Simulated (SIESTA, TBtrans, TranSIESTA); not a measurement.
## Transport through 11 atomic layers of Ge(001), Ge-terminated, between Pt(100) leads (relaxed at zero bias, lead layers held)

Aim: how much does the transmission of 11 atomic layers of Ge(001), Ge-terminated, between Pt(100) leads (relaxed at zero bias, lead layers held) hang on the level of theory, and what does each level cost? The current runs along the third cell vector; the first and last atoms are layers of the leads.

Main program and level: SIESTA 5.4.2, TranSIESTA 5.4.2 and TBtrans 5.4.2; PBE, numerical atomic orbitals (DZP), PseudoDojo norm-conserving files converted to PSML; other levels are named step by step, in the first sound run; inputs show where later runs differ.

## 1. The starting structure

The cell holds 37 atoms: 26 Pt and 11 Ge. Cell: a = 3.970 Å, b = 3.970 Å, c = 42.029 Å, α = 90.0°, β = 90.0°, γ = 90.0°. Regions: left electrode layer, 8 atoms (8 Pt); scattering region, 21 atoms (10 Pt and 11 Ge); right electrode layer, 8 atoms (8 Pt). The structure's axis is c.

## 2. Relaxing the channel

Contact distances set the coupling to the leads, so they are relaxed before any transport step; the lead layers are held so that they stay copies of the electrode cell.

File RELAX.fdf:

```
SystemLabel RELAX
NumberOfAtoms 37
NumberOfSpecies 2
%block ChemicalSpeciesLabel
  1 78 Pt
  2 32 Ge
%endblock ChemicalSpeciesLabel
LatticeConstant 1.0 Ang
%block LatticeVectors
  3.970000 0.000000 0.000000
  0.000000 3.970000 0.000000
  0.000000 0.000000 42.028557
%endblock LatticeVectors
AtomicCoordinatesFormat Ang
%block AtomicCoordinatesAndAtomicSpecies
  0.000000 0.000000 0.992500 1
  1.985000 1.985000 0.992500 1
  1.985000 0.000000 2.977500 1
  0.000000 1.985000 2.977500 1
  0.000000 0.000000 4.962500 1
  1.985000 1.985000 4.962500 1
  1.985000 0.000000 6.947500 1
  0.000000 1.985000 6.947500 1
  0.000000 0.000000 8.932500 1
  1.985000 1.985000 8.932500 1
  1.985000 0.000000 10.917500 1
  0.000000 1.985000 10.917500 1
  0.000000 0.000000 12.658010 2
  1.985000 0.000000 14.130764 2
  1.985000 1.985000 15.603517 2
  0.000000 1.985000 17.076271 2
  0.000000 0.000000 18.549025 2
  1.985000 0.000000 20.021779 2
  1.985000 1.985000 21.494532 2
  0.000000 1.985000 22.967286 2
  0.000000 0.000000 24.440040 2
  1.985000 0.000000 25.912794 2
  1.985000 1.985000 27.385547 2
  1.985000 0.000000 29.126057 1
  0.000000 1.985000 29.126057 1
  0.000000 0.000000 31.111057 1
  1.985000 1.985000 31.111057 1
  1.985000 0.000000 33.096057 1
  0.000000 1.985000 33.096057 1
  0.000000 0.000000 35.081057 1
  1.985000 1.985000 35.081057 1
  1.985000 0.000000 37.066057 1
  0.000000 1.985000 37.066057 1
  0.000000 0.000000 39.051057 1
  1.985000 1.985000 39.051057 1
  1.985000 0.000000 41.036057 1
  0.000000 1.985000 41.036057 1
%endblock AtomicCoordinatesAndAtomicSpecies
XC.Functional GGA
XC.Authors PBE
PAO.BasisSize DZP
PAO.EnergyShift 0.01 Ry
PAO.SplitNorm 0.15
Mesh.Cutoff 250 Ry
ElectronicTemperature 800 K
Spin non-polarized
MaxSCFIterations 70
SCF.MustConverge true
SCF.DM.Tolerance 0.001
SCF.H.Tolerance 0.01 eV
SCF.Mixer.Method Pulay
SCF.Mixer.Weight 0.05
SCF.Mixer.History 10
WriteMullikenPop 1
%block kgrid.MonkhorstPack
  5 0 0 0.0
  0 5 0 0.0
  0 0 1 0.0
%endblock kgrid.MonkhorstPack
Diag.ParallelOverK true
MD.TypeOfRun Broyden
MD.Steps 16
MD.MaxForceTol 0.08 eV/Ang
MD.MaxDispl 0.15 Ang
Geometry.Must.Converge false
WriteForces true
WriteMDXmol true
%block Geometry.Constraints
  atom [1 -- 8]
  atom [30 -- 37]
%endblock Geometry.Constraints
```

On the command line:

```console
$ OMP_NUM_THREADS=1 mpirun -n 4 siesta RELAX.fdf > relax.out
```

Output:

```text
[set-up: chosen lines alone; mixer, timer, moment and ruler lines and repeats of a warning are left out throughout]
                           *  WELCOME TO SIESTA  *
reinit: Reading from file RELAX.fdf
reinit: System Label: RELAX
Semicore shell(s) with  8 electrons included in the valence for Pt
Semicore shell(s) with 10 electrons included in the valence for Ge
%block PAO.Basis                 # Define Basis set
# WARNING: This information might be incomplete!
Pt                    5                    # Species label, number of l-shells
 n=5   0   1                         # n, l, Nzeta
   2.496
   1.000
 n=6   0   2                         # n, l, Nzeta
   6.393      4.658
   1.000      1.000
 n=5   1   1                         # n, l, Nzeta
   2.949
   1.000
 n=6   1   1                         # n, l, Nzeta
   6.393
   1.000
 n=5   2   2                         # n, l, Nzeta
   4.859      3.270
   1.000      1.000
Ge                    4                    # Species label, number of l-shells
 n=4   0   2                         # n, l, Nzeta
   5.264      3.748
   1.000      1.000
 n=4   1   2                         # n, l, Nzeta
   6.996      5.083
   1.000      1.000
 n=3   2   1                         # n, l, Nzeta
   2.782
   1.000
 n=4   2   1                         # n, l, Nzeta
   6.996
   1.000
%endblock PAO.Basis
siesta: System type = bulk
initatomlists: Number of atoms, orbitals, and projectors:     37   692  1030
redata: Spin configuration                          = none
redata: Mesh Cutoff                                 =   250.0000 Ry
redata: Max. number of SCF Iter                     =       70
Total number of electrons:   622.000000
siesta: k-grid: Number of k-points = 13
  [ 1 -- 8 ]
  [ 30 -- 37 ]
                        Begin Broyden opt. move =      0
Attempting to read DM from file... Failed...
InitMesh: MESH = 40 x 40 x 400 = 640000
InitMesh: Mesh cutoff (required, used) =   250.000   250.342 Ry
[...]
iscf     Eharris(eV)        E_KS(eV)     FreeEng(eV)     dDmax    Ef(eV) dHmax(eV)
   scf:    1  -101472.334774  -113220.878326  -113221.491831  0.996860  0.049536538.548680
   scf:    2   789000.513332   158656.291117   158656.180381 47.129331 -1.648484**********
   scf:    3  -124337.332579  -117893.619906  -117894.034394 47.254952 -1.713995143.124728
   scf:    4  -114745.646808  -117773.746098  -117774.257979  0.702145 -1.629526278.994854
   scf:    5  -117874.205717  -118903.688524  -118904.357039  0.396261 -1.478484 77.864313
   scf:    6  -118978.049115  -118973.573036  -118974.310575  0.149691 -1.551697 67.535220
   scf:    7  -119021.042822  -119012.660347  -119013.413179  0.065516 -1.565943 43.324830
   scf:    8  -117963.555761  -118767.863820  -118768.510159  0.453194 -1.877525121.639137
   scf:    9  -119046.728989  -118921.419823  -118922.127921  0.103327 -1.991467 82.201981
   scf:   10  -119101.038494  -119026.018180  -119026.769907  0.071342 -2.057415 43.405132
   scf:   11  -118965.694053  -119065.474727  -119066.238405  0.268654 -2.498906 31.931054
   scf:   12  -119090.183154  -119084.356222  -119085.130590  0.073092 -2.483122 10.779910
[... 93 or more further cycles, with the geometry moves between them ...]
   scf:    5  -119227.913065  -119060.336232  -119061.076313  0.158674 -2.741396 36.805731
   scf:    6  -119094.685572  -119081.942110  -119082.690320  0.035871 -2.740102 16.743039
   scf:    7  -119089.017084  -119087.226821  -119087.977543  0.015912 -2.737903  3.443413
   scf:    8  -119087.470816  -119087.380375  -119088.130955  0.003936 -2.738017  2.400563
   scf:    9  -119086.124949  -119087.157432  -119087.908685  0.008897 -2.738897  4.067123
   scf:   10  -119087.557857  -119087.393298  -119088.144247  0.003287 -2.738945  2.227423
   scf:   11  -119087.467584  -119087.488565  -119088.239085  0.003539 -2.739133  0.329169
   scf:   12  -119087.472183  -119087.485791  -119088.236490  0.001424 -2.738785  0.501857
   scf:   13  -119087.491635  -119087.490029  -119088.240654  0.000645 -2.738856  0.117352
   scf:   14  -119087.490246  -119087.490291  -119088.240889  0.000339 -2.738895  0.021983
   scf:   15  -119087.490279  -119087.490291  -119088.240904  0.000223 -2.738803  0.010147
   scf:   16  -119087.490289  -119087.490290  -119088.240906  0.000099 -2.738782  0.005868
SCF Convergence by DM+H criterion
max |DM_out - DM_in|         :     0.0000985459
max |H_out - H_in|      (eV) :     0.0058675832
SCF cycle converged after 16 iterations
[...]
siesta: E_KS(eV) =          -119087.4903
[...]
Max    0.071642    constrained
[...]
outcoor: Relaxed atomic coordinates (Ang):
[...]
siesta: Final energy (eV):
siesta:  Band Struct. =  -18856.904640
siesta:       Kinetic =   46449.255492
siesta:       Hartree =  173142.758057
siesta:         Edftu =       0.000000
siesta:       Eso     =       0.000000
siesta:    Ext. field =       0.000000
siesta:         Exch. =  -21977.901154
siesta:         Corr. =   -1364.374396
siesta:     Bulk bias =       0.000000
siesta:   Exch.-corr. =  -23342.275549
siesta:  Ion-electron = -395180.775202
siesta:       Ion-ion =   79843.546912
siesta:       Ekinion =       0.000000
siesta: D3 dispersion =       0.000000
siesta:         Total = -119087.490290
siesta:         Fermi =      -2.738782
[...]
WARNING: BASIS_ENTHALPY and BASIS_HARRIS_ENTHALPY files are deprecated. They will be removed in future releases.
[...]
Job completed
Job completed
```

Run time: 16 min. Hardware: 4 MPI ranks of Arm Neoverse V1, shared host; peak memory 1.4 GiB.

Relaxation path:

```
step  energy less that of the first step (eV)
   1                                   0.0000
   2                                  -0.1734
   3                                  -0.3507
   4                                  -0.3622
   5                                  -0.3774
```

The atoms that moved most (Å):

```
atom     dx     dy      dz  length
Ge23  0.000  0.000   0.123   0.123
Ge13  0.000  0.000  -0.122   0.122
Pt12  0.000  0.000   0.083   0.083
Pt25  0.000  0.000  -0.081   0.081
Pt24  0.000  0.000   0.064   0.064
Pt11  0.000  0.000  -0.061   0.061
Pt26  0.000  0.000   0.030   0.030
Ge14  0.000  0.000   0.028   0.028
```

The relaxed structure:

```cif
data_structure
_symmetry_space_group_name_H-M 'P 1'
_symmetry_Int_Tables_number 1
_cell_length_a 3.9700
_cell_length_b 3.9700
_cell_length_c 42.0286
_cell_angle_alpha 90.000
_cell_angle_beta 90.000
_cell_angle_gamma 90.000
_cell_volume 662.41
loop_
_atom_site_label
_atom_site_type_symbol
_atom_site_fract_x
_atom_site_fract_y
_atom_site_fract_z
_atom_site_occupancy
Pt1 Pt 0.00000 0.00000 0.02361 1
Pt2 Pt 0.50000 0.50000 0.02361 1
Pt3 Pt 0.50000 0.00000 0.07084 1
Pt4 Pt 0.00000 0.50000 0.07084 1
Pt5 Pt 0.00000 0.00000 0.11807 1
Pt6 Pt 0.50000 0.50000 0.11807 1
Pt7 Pt 0.50000 0.00000 0.16530 1
Pt8 Pt 0.00000 0.50000 0.16530 1
Pt9 Pt 0.00000 0.00000 0.21256 1
Pt10 Pt 0.50000 0.50000 0.21199 1
Pt11 Pt 0.50000 0.00000 0.25830 1
Pt12 Pt 0.00000 0.50000 0.26175 1
Ge13 Ge 0.00000 0.00000 0.29828 1
Ge14 Ge 0.50000 0.00000 0.33688 1
Ge15 Ge 0.50000 0.50000 0.37165 1
Ge16 Ge 0.00000 0.50000 0.40689 1
Ge17 Ge 0.00000 0.00000 0.44153 1
Ge18 Ge 0.50000 0.00000 0.47639 1
Ge19 Ge 0.50000 0.50000 0.51125 1
Ge20 Ge 0.00000 0.50000 0.54588 1
Ge21 Ge 0.00000 0.00000 0.58112 1
Ge22 Ge 0.50000 0.00000 0.61590 1
Ge23 Ge 0.50000 0.50000 0.65452 1
Pt24 Pt 0.50000 0.00000 0.69454 1
Pt25 Pt 0.00000 0.50000 0.69107 1
Pt26 Pt 0.00000 0.00000 0.74095 1
Pt27 Pt 0.50000 0.50000 0.74031 1
Pt28 Pt 0.50000 0.00000 0.78739 1
Pt29 Pt 0.00000 0.50000 0.78801 1
Pt30 Pt 0.00000 0.00000 0.83470 1
Pt31 Pt 0.50000 0.50000 0.83470 1
Pt32 Pt 0.50000 0.00000 0.88193 1
Pt33 Pt 0.00000 0.50000 0.88193 1
Pt34 Pt 0.00000 0.00000 0.92916 1
Pt35 Pt 0.50000 0.50000 0.92916 1
Pt36 Pt 0.50000 0.00000 0.97639 1
Pt37 Pt 0.00000 0.50000 0.97639 1
```

Numbers from this step:

```yaml
free_energy: -119088.2409 eV
fermi_energy: -2.739 eV
orbitals: 692
largest_force_component_on_a_free_atom: 0.07164 eV/Å
geometry_steps: 6
```

The path lists 5 of the run's 6 geometries; the energy of the last one is missing from the table. From the first geometry to the last the energy changes by -0.383 eV.

## 3. The electrode

This step: PBE, numerical atomic orbitals (DZP), PseudoDojo norm-conserving files converted to PSML; periodic bulk run (SIESTA 5.4.2).

System of this step: principal layer of the lead. The structure is cubic, space group Fm-3m (No. 225). Conventional cell: a = 3.970 Å, b = 3.970 Å, c = 3.970 Å, α = 90.00°, β = 90.00°, γ = 90.00°. Nearest to Pt lie 12 Pt at 2.81 Å.

The half-infinite leads enter through self-energies, which come from the Hamiltonian of one bulk principal layer. This run also gives the lead's Fermi level, to which the junction is matched.

File ELEC.fdf:

```
SystemLabel ELEC
NumberOfAtoms 8
NumberOfSpecies 2
%block ChemicalSpeciesLabel
  1 78 Pt
  2 32 Ge
%endblock ChemicalSpeciesLabel
LatticeConstant 1.0 Ang
%block LatticeVectors
  3.970000 0.000000 0.000000
  0.000000 3.970000 0.000000
  0.000000 0.000000 7.940000
%endblock LatticeVectors
AtomicCoordinatesFormat Ang
%block AtomicCoordinatesAndAtomicSpecies
  0.000000 0.000000 0.992500 1
  1.985000 1.985000 0.992500 1
  1.985000 0.000000 2.977500 1
  0.000000 1.985000 2.977500 1
  0.000000 0.000000 4.962500 1
  1.985000 1.985000 4.962500 1
  1.985000 0.000000 6.947500 1
  0.000000 1.985000 6.947500 1
%endblock AtomicCoordinatesAndAtomicSpecies
XC.Functional GGA
XC.Authors PBE
PAO.BasisSize DZP
PAO.EnergyShift 0.01 Ry
PAO.SplitNorm 0.15
Mesh.Cutoff 300 Ry
ElectronicTemperature 300 K
Spin non-polarized
MaxSCFIterations 200
SCF.MustConverge true
SCF.DM.Tolerance 0.0001
SCF.H.Tolerance 0.001 eV
SCF.Mixer.Method Pulay
SCF.Mixer.Weight 0.05
SCF.Mixer.History 10
WriteMullikenPop 1
%block kgrid.MonkhorstPack
  8 0 0 0.0
  0 8 0 0.0
  0 0 12 0.0
%endblock kgrid.MonkhorstPack
Diag.ParallelOverK true
TS.HS.Save true
TS.DE.Save true
```

On the command line:

```console
$ OMP_NUM_THREADS=1 mpirun -n 4 siesta ELEC.fdf > dzp.lead.out
```

Output:

```text
[set-up: chosen lines alone; mixer, timer, moment and ruler lines and repeats of a warning are left out throughout]
                           *  WELCOME TO SIESTA  *
reinit: Reading from file ELEC.fdf
reinit: System Label: ELEC
Semicore shell(s) with  8 electrons included in the valence for Pt
Semicore shell(s) with 10 electrons included in the valence for Ge
%block PAO.Basis                 # Define Basis set
# WARNING: This information might be incomplete!
Pt                    5                    # Species label, number of l-shells
 n=5   0   1                         # n, l, Nzeta
   2.496
   1.000
 n=6   0   2                         # n, l, Nzeta
   6.393      4.658
   1.000      1.000
 n=5   1   1                         # n, l, Nzeta
   2.949
   1.000
 n=6   1   1                         # n, l, Nzeta
   6.393
   1.000
 n=5   2   2                         # n, l, Nzeta
   4.859      3.270
   1.000      1.000
Ge                    4                    # Species label, number of l-shells
 n=4   0   2                         # n, l, Nzeta
   5.264      3.748
   1.000      1.000
 n=4   1   2                         # n, l, Nzeta
   6.996      5.083
   1.000      1.000
 n=3   2   1                         # n, l, Nzeta
   2.782
   1.000
 n=4   2   1                         # n, l, Nzeta
   6.996
   1.000
%endblock PAO.Basis
siesta: System type = bulk
initatomlists: Number of atoms, orbitals, and projectors:      8   152   256
redata: Spin configuration                          = none
redata: Mesh Cutoff                                 =   300.0000 Ry
redata: Max. number of SCF Iter                     =      200
Total number of electrons:   144.000000
siesta: k-grid: Number of k-points = 424
Attempting to read DM from file... Failed...
InitMesh: MESH = 48 x 48 x 90 = 207360
InitMesh: Mesh cutoff (required, used) =   300.000   355.096 Ry
[...]
iscf     Eharris(eV)        E_KS(eV)     FreeEng(eV)     dDmax    Ef(eV) dHmax(eV)
   scf:    1   -28371.127373   -28402.120645   -28402.149347  1.024533  0.466691  9.488851
   scf:    2   -28409.007988   -28405.614736   -28405.644278  0.077536  0.211273  8.510720
   scf:    3   -28426.274392   -28419.865586   -28419.902505  0.588561 -2.044163  0.101860
   scf:    4   -28419.871325   -28419.872344   -28419.909075  0.014690 -1.982768  0.155258
   scf:    5   -28419.874592   -28419.873744   -28419.911260  0.011533 -2.054573  0.011317
   scf:    6   -28419.873745   -28419.873745   -28419.911264  0.000118 -2.055221  0.009503
   scf:    7   -28419.873738   -28419.873744   -28419.911273  0.000676 -2.060501  0.000355
mix: Pulay -- inversion failed, > SVD [rank/size] 3 / 6
   scf:    8   -28419.873744   -28419.873744   -28419.911273  0.000019 -2.060435  0.000077
SCF Convergence by DM+H criterion
max |DM_out - DM_in|         :     0.0000192685
max |H_out - H_in|      (eV) :     0.0000774598
SCF cycle converged after 8 iterations
[...]
siesta: E_KS(eV) =           -28419.8737
[...]
Max    0.005025    constrained
[...]
siesta: Final energy (eV):
siesta:  Band Struct. =   -4672.665857
siesta:       Kinetic =    8100.713363
siesta:       Hartree =    4254.473955
siesta:         Edftu =       0.000000
siesta:       Eso     =       0.000000
siesta:    Ext. field =       0.000000
siesta:         Exch. =   -4855.865259
siesta:         Corr. =    -313.940213
siesta:     Bulk bias =       0.000000
siesta:   Exch.-corr. =   -5169.805471
siesta:  Ion-electron =  -17576.542011
siesta:       Ion-ion =  -18028.713579
siesta:       Ekinion =       0.000000
siesta: D3 dispersion =       0.000000
siesta:         Total =  -28419.873744
siesta:         Fermi =      -2.060435
[...]
WARNING: BASIS_ENTHALPY and BASIS_HARRIS_ENTHALPY files are deprecated. They will be removed in future releases.
[...]
Mulliken Atomic Populations:
Atom #   charge [q] valence [e]  Species
     1     0.000000   18.000000  Pt
     2    -0.000000   18.000000  Pt
     3     0.000000   18.000000  Pt
     4    -0.000000   18.000000  Pt
     5     0.000000   18.000000  Pt
     6    -0.000000   18.000000  Pt
     7     0.000000   18.000000  Pt
     8    -0.000000   18.000000  Pt
--------------------
 Total     0.000000
[...]
Job completed
Job completed
```

Wall time 25 s (4 MPI ranks); peak memory 0.79 GiB.

This step gave:

```yaml
free_energy: -28419.9113 eV
fermi_energy: -2.060 eV
orbitals: 152
largest_coupling_past_the_next_principal_layer: 0 eV
```

SIESTA lists orbital radii in bohr. The longest on the lead's atoms, 6.39 bohr, is 3.38 Å, so two such orbitals overlap up to 6.77 Å; the nearest atoms of layers two apart are 10.12 Å apart. The projectors of the pseudopotentials let the Hamiltonian reach a little farther than the overlap.

The open system couples each principal layer to its neighbours alone. The stored Hamiltonian has no element past the next layer.

(Part 1 of 5 ends here.)

[Logs are printed without paths, hosts, clocks, repeated set-up lines and the standing remarks that a program may print on its own settings, such as how far it seeks lower states.]

[Hosts, paths, dates, database ids (printed as entryN), source tags and the programs' standing remarks are cut or masked in the printed files.]

[The hand estimate by Mott's formula is printed only where it lies within 25 % of the full integral.]
